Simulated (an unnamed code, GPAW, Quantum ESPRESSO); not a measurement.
**KRb3Cl4 (K on 25 % of the Rb sites, one arrangement): unfolded bands**

Wanted: the spectral function A(k,E) of KRb3Cl4 (K on 25 % of the Rb sites, one arrangement) along the parent's path.

Calculated with the unnamed code, Quantum ESPRESSO 7.5 and GPAW 26.7.0; DFT, LDA, plane-wave PAW, default files, scalar-relativistic, in the first sound run; inputs show where later runs differ.

The structure was built from a prototype and need not be the compound's stable phase.

### Step 1. Starting point

It takes space group P4/mmm (No. 123, tetragonal). Conventional cell: a = 7.427 Å, b = 7.427 Å, c = 3.713 Å, α = 90.00°, β = 90.00°, γ = 90.00°. K has 8 Cl at 3.22 Å nearest. Nearest to Rb lie 8 Cl at 3.22 Å. Nearest to Cl lie 6 Rb at 3.22 Å and 2 K at 3.22 Å. It derives from RbCl. How the cell was made: substitutional alloy; site: Rb; solute: K; fraction 0.25; sites picked by the rule 'random', which a small cell need not show; lattice typed at the start. Farther neighbours and most contacts between anions are not listed.

### Step 2. Relaxation

Atoms near a foreign or missing neighbour move off the ideal sites, so they are relaxed first.

input.yaml reads:

```yaml
crystal:
  lattice:
    - [7.427, 0.0, 0.0]
    - [0.0, 7.427, 0.0]
    - [0.0, 0.0, 7.427]
  atoms:
    - { symbol: K, position: [0.0, 0.0, 0.0] }
    - { symbol: K, position: [0.0, 0.0, 0.5] }
    - { symbol: Rb, position: [0.0, 0.5, 0.0] }
    - { symbol: Rb, position: [0.0, 0.5, 0.5] }
    - { symbol: Rb, position: [0.5, 0.0, 0.0] }
    - { symbol: Rb, position: [0.5, 0.0, 0.5] }
    - { symbol: Rb, position: [0.5, 0.5, 0.0] }
    - { symbol: Rb, position: [0.5, 0.5, 0.5] }
    - { symbol: Cl, position: [0.25, 0.25, 0.25] }
    - { symbol: Cl, position: [0.25, 0.25, 0.75] }
    - { symbol: Cl, position: [0.25, 0.75, 0.25] }
    - { symbol: Cl, position: [0.25, 0.75, 0.75] }
    - { symbol: Cl, position: [0.75, 0.25, 0.25] }
    - { symbol: Cl, position: [0.75, 0.25, 0.75] }
    - { symbol: Cl, position: [0.75, 0.75, 0.25] }
    - { symbol: Cl, position: [0.75, 0.75, 0.75] }
kpoints:
  mp_grid: { grid: [4, 4, 4] }
scf:
  occupations: { method: fermi_dirac, width: 0.02 }
  n_extra_bands: 13
hamiltonian:
  xc: lda
  pseudopotentials: { kind: paw }
output:
  forces: true
relax:
  f_tol: 0.04
  max_steps: 40
```

The run is started by

```bash
$ dft run input.yaml --threads 8 --pin off --max-ram 22528MiB --backend cpu --events-out ev --progress --plain --runs-dir out
```

Numbers of over 12 decimals in the logs are rounded to 6 here.

The log of the run:

```text
scf.n_extra_bands = 13 over 64 filled bands (N_el = 128.0): the run solves 77 bands
Engine: dft, aarch64-unknown-linux-gnu
Pseudopotentials: kind: paw
Pseudopotential: K, paw, valence charge 9, recommended cutoff 420 eV (normal), K.paw
Pseudopotential: Rb, paw, valence charge 9, recommended cutoff 420 eV (normal), Rb.paw
Pseudopotential: Cl, paw, valence charge 7, recommended cutoff 420 eV (normal), Cl.paw
Functional definition: SPW92
  exchange = slater_x
  correlation = pw_c
Crystal: 16 atoms, lattice volume = 409.676 Å³
Basis set: ecut = 420 eV, 8121 PW (Γ)
Bands: 77, of which v1, the nominal top of the filled ones, is band 64 counted from 1 (63 counted from 0)
Symmetry: 32 space group operations
Space group: P4/mmm (ITA 123), of the structure as read, at distance tolerance 7.4e-5 Å
k-points: 18 of 64
Non-local potential: K, projectors of the file, l = 0: 3, l = 1: 2, l = 2: 2
Non-local potential: Rb, projectors of the file, l = 0: 3, l = 1: 2, l = 2: 2
Non-local potential: Cl, projectors of the file, l = 0: 2, l = 1: 2, l = 2: 2
PAW form: soft (Blöchl's): semilocal exchange-correlation on the pseudo side does not see the compensation charge
PAW frozen core: K, regenerated for the run's functional, and the local potential with it (the file was generated under x = pbe(κ = 0.804, μ = 0.219515), c = pbe(β = 0.066725))
PAW frozen core: Rb, regenerated for the run's functional, and the local potential with it (the file was generated under x = pbe(κ = 0.804, μ = 0.219515), c = pbe(β = 0.066725))
PAW frozen core: Cl, regenerated for the run's functional, and the local potential with it (the file was generated under x = pbe(κ = 0.804, μ = 0.219515), c = pbe(β = 0.066725))
PAW one-centre angular grid: K, 110 points (default); XC on 64 Gauss nodes
PAW one-centre angular grid: Rb, 110 points (default); XC on 64 Gauss nodes
PAW one-centre angular grid: Cl, 110 points (default); XC on 64 Gauss nodes
Initial density: superposition of atomic densities (neutral atoms: chi_scale 0, normalization atom), corrected by the library's trained network
Initial wavefunctions: pseudopotential atomic-orbital guess
Functional: x = slater, c = lda
SCF iter   1: F=—  HF=-30400.901074 eV  |F-HF|=—  |Δ(HF+E_count)|=         —  Δρ=6.83e-3  dr2=1.93e-1  ethr=1.77e-3  ⟨swp⟩=12.2  Hψ=7526  notcnv=0
preconditioner: auto → Resta (q_TF=auto, 2.247 Å⁻¹)  ε∞=3.2  [insulator: Δε(μ)=5.101 eV  Ē_g=13.175 eV  σ=0.020 eV  W_gap=1.00  n_scr=80 (ndim 8)  ℏωp=19.4 eV  f_vac=0.000  D(μ)=0.00/eV (n_scr^D=0)  ε∞_Penn≈3.2]
SCF iter   2: F=—  HF=-30400.851991 eV  |F-HF|=—  |Δ(HF+E_count)|=   4.91e-2  Δρ=3.37e-3  dr2=3.49e-2  ethr=1.51e-4  ⟨swp⟩=2.2  Hψ=2131  notcnv=0  defer=108
SCF iter   3: F=—  HF=-30400.842322 eV  |F-HF|=—  |Δ(HF+E_count)|=   9.67e-3  Δρ=6.98e-4  dr2=1.60e-3  ethr=2.73e-5  ⟨swp⟩=2.0  Hψ=1588  notcnv=0  defer=116
SCF iter   4: F=—  HF=-30400.842182 eV  |F-HF|=—  |Δ(HF+E_count)|=   1.39e-4  Δρ=8.72e-5  dr2=2.09e-5  ethr=1.25e-6  ⟨swp⟩=2.4  Hψ=2066  notcnv=0  defer=116
iter 5 did not close the SCF: its close was put off for the readings that it lacked (scf_convergence_deferred on its scf_iter line)
SCF iter   5: F=-30400.842199 eV  HF=-30400.842199 eV  |F-HF|=3.42e-8  |Δ(HF+E_count)|=   1.63e-5  Δρ=1.46e-5  dr2=7.68e-7  ethr=1.63e-8  ⟨swp⟩=2.0  Hψ=1870  notcnv=0  defer=116
SCF iter   6: F=-30400.842199 eV  HF=-30400.842199 eV  |F-HF|=8.65e-9  |Δ(HF+E_count)|=   1.31e-7  Δρ=2.85e-6  dr2=3.25e-8  ethr=6.00e-10  ⟨swp⟩=1.6  Hψ=3716  notcnv=0
SCF 1 converged in 6 iterations: F = -30400.842199 eV  dr2 = 3.25e-8
  greatest PAW one-centre occupation: 0.985 electrons in one spin orbital (limit 2), on the K atom at site 1 (counted from 0), in its partial waves of l = 0
relax step   1: F+E_penalty+E_count = -30400.84219882 eV  Δ(F+E_penalty+E_count) = +0.000e0 eV  max|allowed force component| = 1.320e-1 eV/Å  Δτ_max = 0.0000 Å  (6 SCF iters, dr2 threshold 4.00e-5 eV, accepted)
Initial density: handed on by an earlier stage of this run
Initial wavefunctions: those handed on with the density
iter 1 solved again at ethr=2.34e-5 eV; its pass at ethr=3.10e-3 eV (dr2=3.00e-2 eV) is discarded
SCF iter   1: F=—  HF=-30400.889589 eV  |F-HF|=—  |Δ(HF+E_count)|=         —  Δρ=2.28e-3  dr2=3.41e-2  ethr=2.34e-5  ⟨swp⟩=2.5  Hψ=4200  notcnv=0  defer=104
preconditioner: auto → Resta (q_TF=auto, 2.247 Å⁻¹)  ε∞=3.2  [insulator: Δε(μ)=5.219 eV  Ē_g=13.240 eV  σ=0.020 eV  W_gap=1.00  n_scr=80 (ndim 8)  ℏωp=19.4 eV  f_vac=0.000  D(μ)=0.00/eV (n_scr^D=0)  ε∞_Penn≈3.2]
SCF iter   2: F=—  HF=-30400.880479 eV  |F-HF|=—  |Δ(HF+E_count)|=   9.11e-3  Δρ=9.43e-4  dr2=2.97e-3  ethr=2.34e-5  ⟨swp⟩=2.7  Hψ=1877  notcnv=0  defer=104
SCF iter   3: F=—  HF=-30400.879714 eV  |F-HF|=—  |Δ(HF+E_count)|=   7.65e-4  Δρ=2.61e-4  dr2=1.12e-4  ethr=2.32e-6  ⟨swp⟩=2.0  Hψ=1714  notcnv=0  defer=104
SCF iter   4: F=—  HF=-30400.879693 eV  |F-HF|=—  |Δ(HF+E_count)|=   2.03e-5  Δρ=1.98e-5  dr2=2.94e-6  ethr=8.74e-8  ⟨swp⟩=2.2  Hψ=1553  notcnv=0  defer=104
SCF iter   5: F=—  HF=-30400.878698 eV  |F-HF|=—  |Δ(HF+E_count)|=   9.96e-4  Δρ=3.71e-6  dr2=3.95e-8  ethr=7.81e-11  ⟨swp⟩=3.2  Hψ=5944  notcnv=0
SCF iter   6: F=-30400.878698 eV  HF=-30400.878698 eV  |F-HF|=1.02e-10  |Δ(HF+E_count)|=   9.49e-9  Δρ=7.40e-7  dr2=2.08e-9  ethr=3.09e-11  ⟨swp⟩=2.0  Hψ=4858  notcnv=0
SCF 2 converged in 6 iterations: F = -30400.878698 eV  dr2 = 2.08e-9
relax step   2: F+E_penalty+E_count = -30400.87869773 eV  Δ(F+E_penalty+E_count) = -3.650e-2 eV  max|allowed force component| = 8.850e-3 eV/Å  Δτ_max = 0.0524 Å  (6 SCF iters, accepted)
SCF converged after 6 iterations
Free energy (F): -30400.878698 eV
Harris-Foulkes:  -30400.878698 eV  (|F-HF|=1.02e-10)
Internal energy: -30400.878698 eV  (E = F + TS)
E sigma→0 (E₀):  -30400.878698 eV
Fermi energy:    6.263524 eV
--- Per-component energies (eV) ---
  E_band       = -611.302317
  E_kinetic    = 2970.821986
  E_local      = -5296.617326  (includes V_loc(G=0)·N_el)
  E_nonlocal   = 1337.604819
  E_hartree    = 1397.643813
  E_xc         = -1899.282720
  E_vxc        = -2132.219392  (∫ρ·V_xc dr)
  E_paw        = -21629.324941  (= ΣΔE_a)
  E_vpaw       = -286.179703  (= ΣTr[D̂ρ^β])
  E_aug_tail   = 0.000776  (compensation charges beyond the density's cutoff)
  E_ewald      = -7285.391594
  E_core_change = 3.666489  (= ΣΔE_core)
  E_smearing   = -0.000000  (= −TS)
  E_closure    = -0.000000  (closes the sum)
  Σ components = -30400.878698   (vs F -30400.878698, Δ=0.00e0)
--- Forces (eV/Å), atoms counted from 1 ---
  atom   1  K     -0.00000000     0.00000000     0.00000000
  atom   2  K      0.00000000     0.00000000     0.00000000
  atom   3  Rb    -0.00000000    -0.00000000     0.00000000
  atom   4  Rb     0.00000000     0.00000000     0.00000000
  atom   5  Rb    -0.00000000    -0.00000000     0.00000000
  atom   6  Rb    -0.00000000    -0.00000000     0.00000000
  atom   7  Rb    -0.00000000    -0.00000000    -0.00000000
  atom   8  Rb    -0.00000000    -0.00000000     0.00000000
  atom   9  Cl     0.00884962     0.00884962     0.00000000
  atom  10  Cl     0.00884962     0.00884962     0.00000000
  atom  11  Cl     0.00884962    -0.00884962     0.00000000
  atom  12  Cl     0.00884962    -0.00884962     0.00000000
  atom  13  Cl    -0.00884962     0.00884962     0.00000000
  atom  14  Cl    -0.00884962     0.00884962     0.00000000
  atom  15  Cl    -0.00884962    -0.00884962     0.00000000
  atom  16  Cl    -0.00884962    -0.00884962     0.00000000
  max |Σ_I F_I| component: 1.39e-17 eV/Å
--- Relaxed structure (2 steps of the walk, 2 accepted, 0 SCFs on fresh bases) ---
  F+E_penalty+E_count = -30400.87869773 eV   max|allowed force component| = 8.850e-3 eV/Å
  atoms:
    - { symbol: K, position: [0, 0, 0] }
    - { symbol: K, position: [0, 0, 0.500000] }
    - { symbol: Rb, position: [0.0, 0.500000, 0] }
    - { symbol: Rb, position: [0, 0.500000, 0.500000] }
    - { symbol: Rb, position: [0.500000, 0, 0] }
    - { symbol: Rb, position: [0.500000, 0, 0.500000] }
    - { symbol: Rb, position: [0.500000, 0.500000, 0] }
    - { symbol: Rb, position: [0.500000, 0.500000, 0.500000] }
    - { symbol: Cl, position: [0.245007, 0.245007, 0.250000] }
    - { symbol: Cl, position: [0.245007, 0.245007, 0.750000] }
    - { symbol: Cl, position: [0.245007, 0.754993, 0.250000] }
    - { symbol: Cl, position: [0.245007, 0.754993, 0.750000] }
    - { symbol: Cl, position: [0.754993, 0.245007, 0.250000] }
    - { symbol: Cl, position: [0.754993, 0.245007, 0.750000] }
    - { symbol: Cl, position: [0.754993, 0.754993, 0.250000] }
    - { symbol: Cl, position: [0.754993, 0.754993, 0.750000] }
```

It took 16 s on 8 threads of Arm Neoverse N1, shared host; peak memory 1.7 GiB; 2 min of CPU time.

Step by step:

```tsv
step	energy less that of the first step (eV)	largest force component (eV/Å)
1	0.0000	0.1320
2	-0.0365	0.0089
```

The run keeps the 32 symmetry operations that it works with, so distortions that break them were not tested.

The atoms that moved most (Å):

```tsv
atom	dx	dy	dz	length
Cl10	-0.037	-0.037	0.000	0.052
Cl9	-0.037	-0.037	0.000	0.052
Cl12	-0.037	0.037	0.000	0.052
Cl11	-0.037	0.037	0.000	0.052
Cl14	0.037	-0.037	0.000	0.052
Cl13	0.037	-0.037	0.000	0.052
Cl16	0.037	0.037	0.000	0.052
Cl15	0.037	0.037	0.000	0.052
```

Numbers from this step:

* free energy: -30400.8787 eV
* Fermi energy: 6.264 eV
* gap by band count: 5.223 eV
* symmetry operations: 32

The relaxation ends 2.3 meV an atom lower, with a largest force component of 0.0089 eV/Å.

### Step 3. Effective bands

The supercell folds the bands of 8 small cells together. Projecting each state on the small cell's wave vectors undoes that and gives the initial-state part of what angle-resolved photoemission maps, without matrix elements.

input.yaml reads:

```yaml
crystal:
  lattice:
    - [7.427, 0.0, 0.0]
    - [0.0, 7.427, 0.0]
    - [0.0, 0.0, 7.427]
  atoms:
    - { symbol: K, position: [0.0, 0.0, 0.0] }
    - { symbol: K, position: [0.0, 0.0, 0.5] }
    - { symbol: Rb, position: [0.0, 0.5, 0.0] }
    - { symbol: Rb, position: [0.0, 0.5, 0.5] }
    - { symbol: Rb, position: [0.5, 0.0, 0.0] }
    - { symbol: Rb, position: [0.5, 0.0, 0.5] }
    - { symbol: Rb, position: [0.5, 0.5, 0.0] }
    - { symbol: Rb, position: [0.5, 0.5, 0.5] }
    - { symbol: Cl, position: [0.2450068043, 0.2450068043, 0.25] }
    - { symbol: Cl, position: [0.2450068043, 0.2450068043, 0.75] }
    - { symbol: Cl, position: [0.2450068043, 0.7549931957, 0.25] }
    - { symbol: Cl, position: [0.2450068043, 0.7549931957, 0.75] }
    - { symbol: Cl, position: [0.7549931957, 0.2450068043, 0.25] }
    - { symbol: Cl, position: [0.7549931957, 0.2450068043, 0.75] }
    - { symbol: Cl, position: [0.7549931957, 0.7549931957, 0.25] }
    - { symbol: Cl, position: [0.7549931957, 0.7549931957, 0.75] }
kpoints:
  mp_grid: { grid: [4, 4, 4] }
scf:
  occupations: { method: fermi_dirac, width: 0.02 }
  n_extra_bands: 21
hamiltonian:
  xc: lda
  pseudopotentials: { kind: paw }
output:
  forces: true
  stress: true
  dos:
    projected: true
    de: 0.05
    e_range: [-30, 12]
    method: { smearing: { sigma: 0.1, scheme: gaussian } }
  eigenstates:
    kpoints:
      - [0.0, 0.0, 0.0]
      - [0.0, 0.16666667, 0.0]
      - [0.0, 0.33333333, 0.0]
      - [0.0, 0.5, 0.0]
      - [0.0, -0.33333333, 0.0]
      - [0.0, -0.16666667, 0.0]
      # [... 31 more points ...]
      - [0.0, 0.0, 0.33333333]
      - [0.0, 0.0, 0.16666667]
    e_range: [-7.0, 6.0]
    unfold: { supercell_matrix: [[2, 0, 0], [0, 2, 0], [0, 0, 2]] }
  write_density: true
  write_potential: true
  elf: true
  volumetric_format: npy
```

The log of the run:

```text
[...]
Crystal: 16 atoms, lattice volume = 409.676 Å³
Basis set: ecut = 420 eV, 8121 PW (Γ)
Bands: 85, of which v1, the nominal top of the filled ones, is band 64 counted from 1 (63 counted from 0)
Symmetry: 32 space group operations
[...]
k-points: 18 of 64
[...]
SCF iter   1: F=—  HF=-30400.938439 eV  |F-HF|=—  |Δ(HF+E_count)|=         —  Δρ=6.86e-3  dr2=1.96e-1  ethr=1.77e-3  ⟨swp⟩=11.2  Hψ=8621  notcnv=0  defer=28
[...]
SCF iter   6: F=-30400.878698 eV  HF=-30400.878698 eV  |F-HF|=3.67e-9  |Δ(HF+E_count)|=   1.99e-7  Δρ=2.53e-6  dr2=2.65e-8  ethr=7.81e-11  ⟨swp⟩=17.2  Hψ=12668  notcnv=0
SCF 1 converged in 6 iterations: F = -30400.878698 eV  dr2 = 2.65e-8
[...]
NSCF: frozen V_eff on 39 k-points
SCF converged after 6 iterations
Free energy (F): -30400.878698 eV
[...]
Internal energy: -30400.878698 eV  (E = F + TS)
E sigma→0 (E₀):  -30400.878698 eV
Fermi energy:    6.263521 eV
[...]
--- Forces (eV/Å), atoms counted from 1 ---
  atom   1  K     -0.00000000    -0.00000000     0.00000000
  atom   2  K     -0.00000000     0.00000000     0.00000000
  atom   3  Rb     0.00000000     0.00000000     0.00000000
  atom   4  Rb     0.00000000    -0.00000000     0.00000000
  atom   5  Rb     0.00000000    -0.00000000     0.00000000
  atom   6  Rb    -0.00000000    -0.00000000     0.00000000
  atom   7  Rb    -0.00000000    -0.00000000     0.00000000
  atom   8  Rb    -0.00000000     0.00000000     0.00000000
  atom   9  Cl     0.00886597     0.00886597     0.00000000
  atom  10  Cl     0.00886597     0.00886597     0.00000000
  atom  11  Cl     0.00886597    -0.00886597    -0.00000000
  atom  12  Cl     0.00886597    -0.00886597    -0.00000000
  atom  13  Cl    -0.00886597     0.00886597     0.00000000
  atom  14  Cl    -0.00886597     0.00886597    -0.00000000
  atom  15  Cl    -0.00886597    -0.00886597     0.00000000
  atom  16  Cl    -0.00886597    -0.00886597     0.00000000
  max |Σ_I F_I| component: 1.56e-17 eV/Å
--- Stress (GPa, compression-positive) ---
        0.883540       0.000000       0.000000
        0.000000       0.883540       0.000000
        0.000000       0.000000       0.846667
  P = ⅓ Tr σ = 0.8712 GPa (8.712 kbar)
--- Band table (eV; the first three rows and the last of 18) ---
  k-point 0: bands = [... 60 lower, 3.5326, 3.6208, 3.6286, 3.6417, 8.8650, 9.4089, 9.4270, 9.4505, ... 17 higher]
  k-point 1: bands = [... 60 lower, 3.5052, 3.5052, 3.5734, 3.5961, 9.3101, 9.5703, 9.7297, 9.8689, ... 17 higher]
  k-point 2: bands = [... 60 lower, 3.4637, 3.4637, 3.4905, 3.4905, 9.9758, 9.9758, 10.2902, 10.2902, ... 17 higher]
  k-point 17: bands = [... 60 lower, 2.8309, 2.8309, 2.8603, 2.8603, 11.7705, 11.7705, 11.8398, 11.8398, ... 17 higher]
```

Run time: 41 s. Hardware: 8 threads; peak memory 2 GiB; 5 min of CPU time.

This step gave:

| Item | Value |
| --- | --- |
| pressure | 0.8712 GPa |
| gap on the k-mesh | 5.223 eV |
| zero of energy | valence-band maximum |
| share of occupied states in no projected shell | 0.0051 of the occupied states in the window |

A(k,E), total over k along the path and E. Zero: valence-band maximum.

Ten even steps from '_' (0.0 eV⁻¹) to '@' (4.5 eV⁻¹), each cell a mean:
```
____::------::....----::______::..______________::..__......
__..--..____..::::..--==..____++________________________::::
..==::______..::::::__::==..**__________________________..::
**==__________....______==**--____________________________..
--______________________..--________________________________
____________________________________________________________
____________________________________________________________
____________________________________________________________
____________________________________________________________
____________________________________________________________
____________________________________________________________
____________________________________________________________
____________________________________________________________
____________________________________________________________
@@##****++==----------==%%@@##::______________--++::____..--
__::......--::......--==::__--%%##..______..--==::____..::..
____::______--****++--::______..--%%++....**==______::******
____..::..::..______________________++@@@@==::--..**@@--____
______..::______________________________________....________
____________________________________________________________
____________________________________________________________
____________________________________________________________
```
Columns: k along the path (Å⁻¹) from 0 to 6.40 (not evenly spaced); rows upwards: E (eV) from -4.08 to 7.53.

Peaks of A(k,E) at the labelled points: for each region the eleven nearest the zero at most, each over 6 % of that point's highest, and the highest may be left out; weight and spread sum the levels within three half widths or 0.3 eV, so near peaks share levels. Peaks of the spectral function:

```tsv
point	weight on	E (eV)	A (1/eV)	weight near the peak	rms spread of levels (eV)
Γ	total	-0.12	11.62	2.957	0.015
Γ	total	5.22	3.969	0.957	0
Γ	total	5.78	7.515	2.002	0.047
X	total	-2.08	3.332	0.987	0.034
X	total	-0.32	7.662	1.998	0.023
X	total	7.42	3.268	0.984	0.035
M	total	-1.08	7.72	1.943	0
M	total	-0.02	4.009	1.031	0.044
M	total	5.96	3.467	0.96	0.062
M	total	6.9	3.949	0.989	0
R	total	-1.72	11.8	2.967	0.002
```

Edge weights, by row:

```tsv
state (among the solved points)	E (eV)	k1	k2	k3	weight
valence top	0	0.5	0	0.5	0.488
valence top	0	0	0.5	0.5	0.488
valence top	0	0.5	0.5	0.5	0.016
conduction bottom	5.223	0	0	0	0.957
conduction bottom	5.223	0.5	0.5	0	0.033
```

The DOS has structure finer than the step of the table below, so its rows give means over 1 eV, whole bins alone (the curve runs from -27.4 to 7.95 eV). Peaks (eV: height): total -24.2: 40.3, -11.1: 51.3, -8.3: 54.7, -0.4: 50.2; Cl 3p -1.4: 34.0, -0.4: 48.8; Rb 4p -8.3: 52.9; Cl 3s -12.7: 31.1; K 3p -11.1: 48.3.

* holds the states left over by the projection beside any projected weight of its own, shared among the starred shells. The DOS by E, zero at the valence-band maximum; means over each step; 7 of 11 lines; values in states/eV/cell:

```tsv
E (eV)	total	Cl 3p	Rb 4p	Cl 3s	K 3p	Rb 5s	Rb 5p*
-26	0	0	0	0	0	0	0
-25	0.308	0.00115	0	4.1e-5	0	0.00854	0
-24	11.7	0.0467	0.00173	0.00218	2.1e-4	0.293	0
-23	0	0	0	0	0	0	0
-22	0	0	0	0	0	0	0
-21	0	0	0	0	0	0	0
-20	0	0	0	0	0	0	0
-19	0	0	0	0	0	0	0
-18	0	0	0	0	0	0	0
-17	0	0	0	0	0	0	0
-16	0	0	0	0	0	0	0
-15	0	0	0	0	0	0	0
-14	0	0	0	0	0	0	0
-13	10.0	0.0158	0.256	8.41	0.410	0.674	0
-12	5.99	0.0143	0.0853	5.68	0.0861	0.0966	0
-11	12.0	0.0912	0.0476	0.519	11.3	0.00828	0.00319
-10	0	0	0	0	0	0	0
-9	12.4	0.335	11.8	0.210	0	0.0308	0.00688
-8	23.6	0.306	22.9	0.267	0	0.0561	0.0110
-7	0	0	0	0	0	0	0
-6	0	0	0	0	0	0	0
-5	0	0	0	0	0	0	0
-4	0	0	0	0	0	0	0
-3	0	0	0	0	0	0	0
-2	5.73	5.12	0	0.0152	0	0.302	0.135
-1	26.6	25.0	0	0.0660	0	0.438	0.801
0	15.7	15.3	0	0.00964	0	0.0301	0.263
1	0	0	0	0	0	0	0
2	0	0	0	0	0	0	0
3	0	0	0	0	0	0	0
4	0	0	0	0	0	0	0
5	0.0406	3.3e-4	0	0.00872	0	0.0221	8.6e-4
6	3.22	0.0681	0	0.143	0	0.774	1.46
7	14.2	0.371	0	0.338	0	2.45	7.57
```

Sums over each group's atoms; a table of it gives point samples, which can step over narrow peaks. DOS of the group against E, zero at the valence-band maximum; 7 of 11 lines; values in states/eV:

```tsv
E (eV)	Cl9: Cl 3p	Rb3: Rb 4p	Cl9: Cl 3s	K1: K 3p	Rb7: Rb 4p	Rb3: Rb 5s	Rb7: Rb 5s
-26	0	0	0	0	0	0	0
-24	0.0618	0.00132	0.00308	3.3e-4	0.00100	0.230	0.166
-22	0	0	0	0	0	0	0
-20	0	0	0	0	0	0	0
-18	0	0	0	0	0	0	0
-16	0	0	0	0	0	0	0
-14	0	0	0	0	0	0	0
-12	0.00165	0.00177	1.05	0.00224	0.00129	5.4e-4	5.4e-4
-10	0	0	0	0	0	0	0
-8	0.159	18.2	0.213	0	5.42	0.0230	0.0262
-6	0	0	0	0	0	0	0
-4	0	0	0	0	0	0	0
-2	2.09	0	0.00643	0	0	0.139	0.0996
0	8.79	0	7.4e-4	0	0	6.9e-4	6.6e-4
2	0	0	0	0	0	0	0
4	0	0	0	0	0	0	0
6	0.0623	0	0.163	0	0	0.356	0.365
```

[end of part 1 of 8]

[Logs are printed without paths, hosts, clocks, repeated set-up lines and the standing remarks that a program may print on its own settings, such as how far it seeks lower states.]

[Hosts, paths, dates, database ids (printed as entryN), source tags and the programs' standing remarks are cut or masked in the printed files.]

[Maps of the electrostatic potential energy from the unnamed code leave out the sawtooth potential of an applied field or a dipole correction, so their vacuum need not be flat; work functions include it.]
